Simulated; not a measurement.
# 1T-PbClBr monolayer in a perpendicular field, part 2 of 2

Aim: how the 1T-PbClBr monolayer screens a field along its normal, and what the field does to its bands. A positive field points along +c.

Plane-wave DFT, PBE-D3(BJ), built-in PAW.

So far, gap on the k-mesh (eV): step 2 (relaxation) 2.98.

## 3. Atoms held, field 0

A sawtooth potential applies the field, turning back in the middle of the vacuum. With the dipole correction the typed value is the field outside the slab. The induced dipole is small, so the SCF threshold is tight.

The cell differs from the one that the last finished run ended in (c 36.992 → 21.224 Å).

The input, input.yaml:

```yaml
crystal:
  lattice:
    - [4.3606057266, 0.0, 0.0]
    - [-2.1803028633, 3.7763953351, 0.0]
    - [0.0, 0.0, 21.2238094233]
  atoms:
    - { symbol: Br, position: [0.6666666667, 0.3333333333, 0.424052055] }
    - { symbol: Pb, position: [0.0, 0.0, 0.505669552] }
    - { symbol: Cl, position: [0.3333333333, 0.6666666667, 0.575947945] }
kpoints:
  mp_grid: { grid: [18, 18, 1] }
  band_path:
    path: [[0, 0, 0], [0.5, 0, 0], [0.33333333, 0.33333333, 0], [0, 0, 0]]
    npoints: 16
hamiltonian:
  xc: pbe
  dispersion: d3bj
scf:
  occupations: { method: fermi_dirac, width: 0.02585 }
  convergence: { dr2_threshold: 1.0e-10 }
efield:
  axis: 3
  dipole_correction: true
  ramp_position: 0.97
  ramp_width: 0.06
  amplitude: 0
output:
  dos: { projected: true, e_range: [-6, 5] }
  write_potential: true
  write_density: true
  volumetric_format: npy
  elf: true
```

On the command line:

```sh
$ dft run input.yaml --threads 2 --pin off --max-ram 3072MiB --backend cpu --events-out ev --progress --plain --runs-dir out
```

Numbers of over 12 decimals in the logs are rounded to 6 here.

The program printed:

```text
[...]
Crystal: 3 atoms, lattice volume = 349.500 Å³
Basis set: ecut = 420 eV, 6917 PW (Γ)
Bands: 18, of which v1, the nominal top of the filled ones, is band 14 counted from 1 (13 counted from 0)
Symmetry: 6 space group operations
[...]
k-points: 37 of 324 (time reversal used)
[...]
SCF iter   1: F=—  HF=-15772.681710 eV  |F-HF|=—  |Δ(HF+E_count)|=         —  Δρ=3.68e-4  dr2=7.88e-4  ethr=1.77e-3  p=-0.008 e·Å  D=-4.39e-3 V/Å  ΔV_dip=0.09 eV  dr2_dipole=4.79e-5  V_vac-E_F(+/−)=5.71/5.62 eV  ⟨swp⟩=8.7  Hψ=4555  notcnv=0
efield: sawtooth ramp at fractional position 0.9700 (set: `efield.ramp_position`, or a place that a band, a saddle search or an elastic batch's reference lends), width 0.0600; the density the first Hamiltonian is built on has a dipole p = -0.008 e·Å; the dipole correction subtracts the counter field D = -4.39e-3 V/Å, which shifts the + side's vacuum level by +0.09 eV against the − side's; the planar-averaged density in the ramp window peaks in size at 2.3e-6 e/Å³
[...]
SCF iter   2: F=—  HF=-15772.682368 eV  |F-HF|=—  |Δ(HF+E_count)|=   6.58e-4  Δρ=2.07e-4  dr2=4.64e-4  ethr=2.81e-6  p=-0.004 e·Å  D=-2.13e-3 V/Å  ΔV_dip=0.05 eV  dr2_dipole=6.89e-5  V_vac-E_F(+/−)=5.67/5.63 eV  ⟨swp⟩=3.5  Hψ=2037  notcnv=0
[...]
SCF iter   9: F=-15772.682621 eV  HF=-15772.682621 eV  |F-HF|=8.00e-11  |Δ(HF+E_count)|=  2.73e-10  Δρ=7.05e-8  dr2=2.41e-11  ethr=1.00e-12  p=-0.007 e·Å  D=-3.81e-3 V/Å  ΔV_dip=0.08 eV  dr2_dipole=1.06e-14  V_vac-E_F(+/−)=5.68/5.60 eV  ⟨swp⟩=4.9  Hψ=1982  notcnv=0
SCF 1 converged in 9 iterations: F = -15772.682621 eV  dr2 = 2.41e-11
[...]
NSCF: frozen V_eff on 49 k-points
efield: sawtooth ramp at fractional position 0.9700 (kept from the solve that this one continues, or follows in the run), width 0.0600; the density the first Hamiltonian is built on has a dipole p = -0.007 e·Å; the dipole correction subtracts the counter field D = -3.81e-3 V/Å, which shifts the + side's vacuum level by +0.08 eV against the − side's; the planar-averaged density in the ramp window peaks in size at 9.6e-8 e/Å³
[...]
SCF converged after 9 iterations
Free energy (F): -15772.682621 eV
[...]
Internal energy: -15772.682621 eV  (E = F + TS)
E sigma→0 (E₀):  -15772.682621 eV
Fermi energy:    -2.749888 eV
Dipole field:    D = -0.003806 V/Å  (p = -0.007351 e·Å, saw-weighted, corrected)
Work function:   Φ+ = 5.6818 eV   Φ− = 5.6010 eV
Levels:          The Fermi level and band energies are counted from a zero that moves with the ramp; work functions are not
[...]
--- Band table (eV; the first three rows and the last of 37) ---
  k-point 0: bands = [... 10 lower, -5.3969, -5.0535, -5.0535, -4.7071, -1.2934, 0.3759, 0.3759, 2.2709]
  k-point 1: bands = [... 10 lower, -5.3920, -5.1332, -5.0578, -4.6417, -1.2095, 0.3096, 0.4023, 2.3400]
  k-point 2: bands = [... 10 lower, -5.4072, -5.2775, -5.0703, -4.5252, -0.9934, 0.1780, 0.4753, 2.5002]
  k-point 36: bands = [... 10 lower, -6.4135, -5.3586, -5.2351, -4.2776, 0.4642, 0.5825, 0.9845, 4.2047]
```

Elapsed: 15 s, on 2 threads of AMD EPYC 7R43, shared host; peak memory 0.71 GiB; 29 s of CPU time.

Numbers from this step:

```yaml
dipole_along_the_normal: -0.007351 e·Å
gap_along_the_path: 2.984 eV
smallest_direct_gap_along_the_path: 3.414 eV
step_between_the_vacuum_levels: 0.08078 eV
ionisation_energy_upper_face: 7.209 eV
electron_affinity_upper_face: 4.225 eV
ionisation_energy_lower_face: 7.129 eV
gap_the_smaller_of_path_and_mesh: 2.984 eV
```

Running mean over a fixed 2.5 Å (it still follows the layers) of the planar mean; the ramp of the sawtooth is left out. Table of electron's electrostatic potential energy less the Fermi level by z:

| z (Å) | electron's electrostatic potential energy less the Fermi level (eV) |
| --- | --- |
| 3.0 | 5.60 |
| 3.5 | 5.60 |
| 4.0 | 5.60 |
| 4.5 | 5.60 |
| 5.0 | 5.60 |
| 5.5 | 5.60 |
| 6.0 | 5.58 |
| 6.5 | 5.52 |
| 7.0 | 5.18 |
| 7.5 | 3.82 |
| 8.0 | 1.61 |
| 8.5 | -0.173 |
| 9.0 | -1.85 |
| 9.5 | -3.84 |
| 10.0 | -4.80 |
| 10.5 | -4.43 |
| 11.0 | -4.36 |
| 11.5 | -4.02 |
| 12.0 | -2.16 |
| 12.5 | 0.0726 |
| 13.0 | 1.91 |
| 13.5 | 3.66 |
| 14.0 | 5.07 |
| 14.5 | 5.56 |
| 15.0 | 5.66 |
| 15.5 | 5.68 |
| 16.0 | 5.68 |
| 16.5 | 5.68 |
| 17.0 | 5.68 |
| 17.5 | 5.68 |
| 18.0 | 5.68 |

The density of states has structure finer than the step of the table below, so its rows give means over 0.2 eV, whole bins alone (the curve runs from -6 to 3.43 eV). Peaks (eV: height): -4.15: 9.32, -3.27: 8.06, -2.55: 23.7, -2.44: 43.0, -1.64: 13.5.

Table of density of states by energy, zero at the Fermi level of the run, which the smearing sets inside the gap; means over each step:

energy (eV), density of states (states/eV a cell) and a bar:
```
     -4.6        0.0 
     -4.4        0.6 #
     -4.2        4.4 ##########
     -4.0        3.3 #######
     -3.8        3.4 ########
     -3.6        4.7 ##########
     -3.4        4.3 ##########
     -3.2        5.5 ############
     -3.0        2.4 #####
     -2.8        1.1 ##
     -2.6        9.7 #####################
     -2.4       13.6 ##############################
     -2.2        0.2 
     -2.0        0.1 
     -1.8        3.3 #######
     -1.6        6.4 ##############
     -1.4        0.0 
     -1.2        0.0 
     -1.0        0.0 
     -0.8        0.0 
     -0.6        0.0 
     -0.4        0.0 
     -0.2        0.0 
      0.0        0.0 
      0.2        0.0 
      0.4        0.0 
      0.6        0.0 
      0.8        0.0 
      1.0        0.0 
      1.2        0.0 
      1.4        0.0 
      1.6        0.3 #
      1.8        0.4 #
      2.0        0.5 #
      2.2        1.8 ####
      2.4        2.8 ######
      2.6        1.6 ###
      2.8        2.4 #####
      3.0        2.9 ######
      3.2        2.9 ######
```

Projected DOS per atom over height of the atomic layer and energy from the Fermi level. Layers: Br Pb Cl from below.

Ten even steps from '_' (0.0 states/eV) to '@' (4.9 states/eV), each cell a mean:
```
__==__
__--__
__--__
______
______
______
______
______
______
______
______
--..::
..____
@@__==
--__::
::..++
....==
::..--
______
______
______
______
```
Columns: height of the atomic layer (Å) from 9 to 12.2 (not evenly spaced); rows upwards: energy from the Fermi level (eV) from -5.96 to 3.4.

The electronic bands at the labelled points (eV, zero at the Fermi level of the run, which the smearing sets inside the gap):

| point | band 11 | band 12 | band 13 | band 14 | band 15 | band 16 | band 17 | band 18 |
| --- | --- | --- | --- | --- | --- | --- | --- | --- |
| Γ | -2.65 | -2.30 | -2.30 | -1.96 | 1.46 | 3.13 | 3.13 | 5.02 |
| halfway | -3.04 | -2.54 | -2.38 | -1.65 | 2.19 | 3.12 | 3.50 | 5.70 |
| M | -3.26 | -2.49 | -2.45 | -1.89 | 2.30 | 3.74 | 3.82 | 5.83 |
| halfway | -3.39 | -2.58 | -2.47 | -1.66 | 2.73 | 3.52 | 3.79 | 6.22 |
| K | -3.66 | -2.61 | -2.49 | -1.53 | 3.21 | 3.33 | 3.73 | 6.95 |
| halfway | -3.00 | -2.59 | -2.44 | -1.59 | 2.62 | 2.85 | 3.61 | 5.96 |
| Γ | -2.65 | -2.30 | -2.30 | -1.96 | 1.46 | 3.13 | 3.13 | 5.02 |

ELF in the ca plane at fractional y = 0.000, with atoms of Pb within 0.2 Å of it. It is the smooth field of the valence electrons, not physical close to the nuclei.

Values, 6 rows by 16 columns, each cell a mean:
```
0.00 0.00 0.00 0.00 0.01 0.06 0.33 0.22 0.32 0.03 0.00 0.00 0.00 0.00 0.00 0.00
0.00 0.00 0.00 0.02 0.18 0.35 0.22 0.29 0.19 0.21 0.06 0.00 0.00 0.00 0.00 0.00
0.00 0.00 0.00 0.06 0.42 0.71 0.41 0.08 0.48 0.57 0.18 0.01 0.00 0.00 0.00 0.00
0.00 0.00 0.00 0.05 0.38 0.66 0.35 0.10 0.39 0.51 0.15 0.01 0.00 0.00 0.00 0.00
0.00 0.00 0.00 0.01 0.11 0.22 0.24 0.36 0.20 0.12 0.03 0.00 0.00 0.00 0.00 0.00
0.00 0.00 0.00 0.00 0.01 0.05 0.33 0.12 0.34 0.04 0.00 0.00 0.00 0.00 0.00 0.00
```
Columns run along c (16.0 Å, from fractional 0.16 to 0.92 of the cell), rows up along a (4.4 Å). Atoms in or near the plane, at fractional coordinates: Pb at (0.51, 0.00).

Valence density in the ca plane at fractional y = 0.000, with atoms of Pb within 0.2 Å of it. It is the smooth field of the valence electrons, not physical close to the nuclei.

Ten steps, logarithmic in the rise over the least value, from '0' (0.00 × 1e0 e/Å³) to '9' (9.00 × 1e0 e/Å³), each cell a mean:
```
00000000000000001368986310000000000000000000
00000000000000001246764210000000000000000000
00000000000000011123332110000000000000000000
00000000000001111111111111000000000000000000
00000000000001222211111221100000000000000000
00000000000001222211011222100000000000000000
00000000000001122111111121100000000000000000
00000000000000111122221111000000000000000000
00000000000000011235543210000000000000000000
00000000000000001357875310000000000000000000
00000000000000001479996310000000000000000000
```
Columns run along c (16.0 Å, from fractional 0.16 to 0.92 of the cell), rows up along a (4.4 Å). Atoms in or near the plane, at fractional coordinates: Pb at (0.51, 0.00).

Electrostatic potential energy in the ca plane at fractional y = 0.000, with atoms of Pb within 0.2 Å of it. With pseudopotentials it is smooth inside the atoms' cores, unlike the true potential.

Values in eV, 6 rows by 16 columns, each cell a mean:
```
  3   3   3   3   3   3   2  -3 -30 -31  -3   2   3   3   3   3
  3   3   3   3   3   3   2   0  -8  -8   0   2   3   3   3   3
  3   3   3   3   3   3   1  -1   0   0   1   2   3   3   3   3
  3   3   3   3   3   3   1   0  -1  -1   1   2   3   3   3   3
  3   3   3   3   3   3   2  -1 -15 -15  -1   2   3   3   3   3
  3   3   3   3   3   3   2  -4 -32 -32  -4   2   3   3   3   3
```
Columns run along c (16.0 Å, from fractional 0.09 to 0.84 of the cell; values clipped at the 3rd and 97th percentile), rows up along a (4.4 Å). Atoms in or near the plane, at fractional coordinates: Pb at (0.51, 0.00).

The gap is 2.98 eV, with the valence edge 7.21 eV and the conduction edge 4.23 eV under the upper vacuum level. Spin-orbit coupling, left out in this run, matters for the bands of elements this heavy.

## 4. Atoms held, field 0.1 V/Å

Changes to input.yaml since step 3:

```diff
@@ -25,5 +25,4 @@
   ramp_width: 0.06
-  amplitude: 0
+  amplitude: 0.1
 output:
-  dos: { projected: true, e_range: [-6, 5] }
   write_potential: true
@@ -31,2 +30 @@
   volumetric_format: npy
-  elf: true
```

The program printed:

```text
[...]
Crystal: 3 atoms, lattice volume = 349.500 Å³
Basis set: ecut = 420 eV, 6917 PW (Γ)
Bands: 18, of which v1, the nominal top of the filled ones, is band 14 counted from 1 (13 counted from 0)
Symmetry: 6 space group operations
[...]
k-points: 37 of 324 (time reversal used)
[...]
--- Band table (eV; the first three rows and the last of 37) ---
  k-point 0: bands = [... 10 lower, -5.3881, -5.0813, -5.0813, -4.7280, -1.3002, 0.3696, 0.3696, 2.0757]
  k-point 1: bands = [... 10 lower, -5.3839, -5.1608, -5.0850, -4.6612, -1.2163, 0.3026, 0.3959, 2.1287]
  k-point 2: bands = [... 10 lower, -5.4014, -5.3029, -5.0959, -4.5420, -0.9997, 0.1698, 0.4689, 2.2556]
  k-point 36: bands = [... 10 lower, -6.4178, -5.3605, -5.2554, -4.2862, 0.4566, 0.5737, 0.9801, 4.1646]
[key lines of the parts left out:]
SCF converged after 11 iterations
Free energy (F): -15772.683893 eV
Fermi energy:    -2.757923 eV
Dipole field:    D = 0.016972 V/Å  (p = 0.032781 e·Å, saw-weighted, corrected)
```

The job ended after 15 s (2 threads; peak memory 0.68 GiB; 30 s of CPU time).

The dipole is 0.0328 e·Å, 0.0401 e·Å from its value without field, and the gap 2.986 eV.

## 5. Single point, field -0.1 V/Å

Changes to input.yaml since step 4:

```diff
@@ -25,3 +25,3 @@
   ramp_width: 0.06
-  amplitude: 0.1
+  amplitude: -0.1
 output:
```

The program printed:

```text
[...]
Crystal: 3 atoms, lattice volume = 349.500 Å³
Basis set: ecut = 420 eV, 6917 PW (Γ)
Bands: 18, of which v1, the nominal top of the filled ones, is band 14 counted from 1 (13 counted from 0)
Symmetry: 6 space group operations
[...]
k-points: 37 of 324 (time reversal used)
[...]
--- Band table (eV; the first three rows and the last of 37) ---
  k-point 0: bands = [... 10 lower, -5.4084, -5.0264, -5.0264, -4.6855, -1.2875, 0.3816, 0.3816, 2.1671]
  k-point 1: bands = [... 10 lower, -5.4026, -5.1061, -5.0313, -4.6215, -1.2038, 0.3157, 0.4079, 2.2214]
  k-point 2: bands = [... 10 lower, -5.4157, -5.2516, -5.0452, -4.5080, -0.9882, 0.1849, 0.4811, 2.3500]
  k-point 36: bands = [... 10 lower, -6.4104, -5.3566, -5.2153, -4.2694, 0.4710, 0.5905, 0.9883, 4.2210]
[key lines of the parts left out:]
SCF converged after 11 iterations
Free energy (F): -15772.685363 eV
Fermi energy:    -2.742509 eV
Dipole field:    D = -0.024579 V/Å  (p = -0.047472 e·Å, saw-weighted, corrected)
```

The job ended after 15 s (2 threads; peak memory 0.7 GiB; 30 s of CPU time).

The dipole is -0.0475 e·Å, -0.0401 e·Å from its value without field, and the gap 2.982 eV.

## 6. Response, atoms held

This step: plane-wave DFT, PBE-D3(BJ), built-in PAW; response to a field along the normal, atoms held.

The dipoles give the slope, and the difference of two potentials shows where the field is screened.

Numbers from this step:

```
equivalent conductor thickness p/(ε₀AE) : 4.409 Å
distance between the outer atoms        : 3.224 Å
```

Dipole of the cell against applied field:

| applied field (V/Å) | dipole of the cell (e·Å) |
| --- | --- |
| -0.1000 | -0.0475 |
| 0.0000 | -0.00735 |
| 0.1000 | 0.0328 |

Local field over the applied field, running mean. From the potentials at -0.1 and 0.1 V/Å; running mean over 2.5 Å. The local field over applied field by z:

z (Å), local field over applied field and a bar from the least value:
```
     4.13      1.000 ##############################
     4.57      0.999 ##############################
     5.01      0.998 ##############################
     5.45      0.994 ##############################
     5.90      0.984 #############################
     6.34      0.957 #############################
     6.78      0.900 ###########################
     7.22      0.799 #######################
     7.66      0.668 ###################
     8.11      0.524 ##############
     8.55      0.381 #########
     8.99      0.261 ####
     9.43      0.182 ##
     9.87      0.146 
    10.32      0.133 
    10.91      0.145 
    11.35      0.177 ##
    11.79      0.233 ###
    12.23      0.327 #######
    12.68      0.454 ###########
    13.12      0.596 ################
    13.56      0.730 #####################
    14.00      0.846 #########################
    14.44      0.927 ###########################
    14.89      0.971 #############################
    15.33      0.989 ##############################
    15.77      0.996 ##############################
    16.21      0.999 ##############################
    16.65      1.000 ##############################
    17.10      1.000 ##############################
```

Electrons, planar mean, per unit field. Table of induced electron density by z:

| z (Å) | induced electron density (e/Å³ per V/Å) |
| --- | --- |
| 4.13 | 7.5e-7 |
| 4.57 | 2.4e-6 |
| 5.01 | 7.6e-6 |
| 5.45 | 2.3e-5 |
| 5.90 | 6.9e-5 |
| 6.34 | 1.9e-4 |
| 6.78 | 5.1e-4 |
| 7.22 | 0.00122 |
| 7.66 | 0.00247 |
| 8.11 | 0.00328 |
| 8.55 | 0.00199 |
| 8.99 | 9.8e-4 |
| 9.43 | 4.7e-4 |
| 9.87 | -2.4e-4 |
| 10.32 | -4.1e-4 |
| 10.91 | 2.4e-4 |
| 11.35 | 1.2e-4 |
| 11.79 | -9.1e-4 |
| 12.23 | -0.00136 |
| 12.68 | -0.00221 |
| 13.12 | -0.00302 |
| 13.56 | -0.00196 |
| 14.00 | -8.9e-4 |
| 14.44 | -3.5e-4 |
| 14.89 | -1.3e-4 |
| 15.33 | -4.2e-5 |
| 15.77 | -1.4e-5 |
| 16.21 | -4.2e-6 |
| 16.65 | -1.3e-6 |
| 17.10 | -3.8e-7 |

The smaller of the gaps on the path and on the k-mesh, counted as 0 under 0.03 eV. The gap stays at 2.98 eV for applied field from -0.1 to 0.1 V/Å.

By hand: between -0.1 and 0.1 V/Å the dipole changes by 0.08025 e·Å, a slope of 0.4013 e·Å²/V. A perfect conductor of thickness t has p = ε₀AEt, so t = 180.95 × 0.4013 / 16.467 = 4.41 Å (e/ε₀ = 180.95 V·Å, A in Å²).

The induced dipole is that of a conductor 4.41 Å thick.

## 7. What came out

| Property | Result |
| --- | --- |
| gap without field | 2.98 eV |
| ionisation energy, upper face | 7.21 eV |
| electron affinity, upper face | 4.23 eV |
| step between the vacuum levels | 0.0808 eV |
| equivalent conductor thickness, atoms held | 4.41 Å |

**Reading.** The induced dipole equals that of a perfect conductor 4.41 Å thick, while the outer atoms lie 3.22 Å apart; an out-of-plane ε follows only once a thickness t is chosen, by 1 − 1/ε = 4.41 Å / t. The two faces differ: the vacuum level above lies 0.08 eV higher than the one below. The gap stays within 0.01 eV of 2.98 eV over the fields run, up to 0.1 V/Å in size. Semilocal functionals give gaps that are too small, and excitons are not included. Spin-orbit coupling is left out, which matters for the bands of elements this heavy.

[Logs are printed without paths, hosts, clocks, repeated set-up lines and the standing remarks that a program may print on its own settings, such as how far it seeks lower states.]

[Hosts, paths, dates, database ids (printed as entryN), source tags and the programs' standing remarks are cut or masked in the printed files.]

[Maps of the electrostatic potential energy from the program leave out the sawtooth potential of an applied field or a dipole correction, so their vacuum need not be flat; planar profiles and work functions include it.]

[The density of states shown here was stored with 400 of the rows of the run's finer table, so its peaks can read low, often by over a quarter, or be missed, and its means over a window can be off by a tenth or more.]
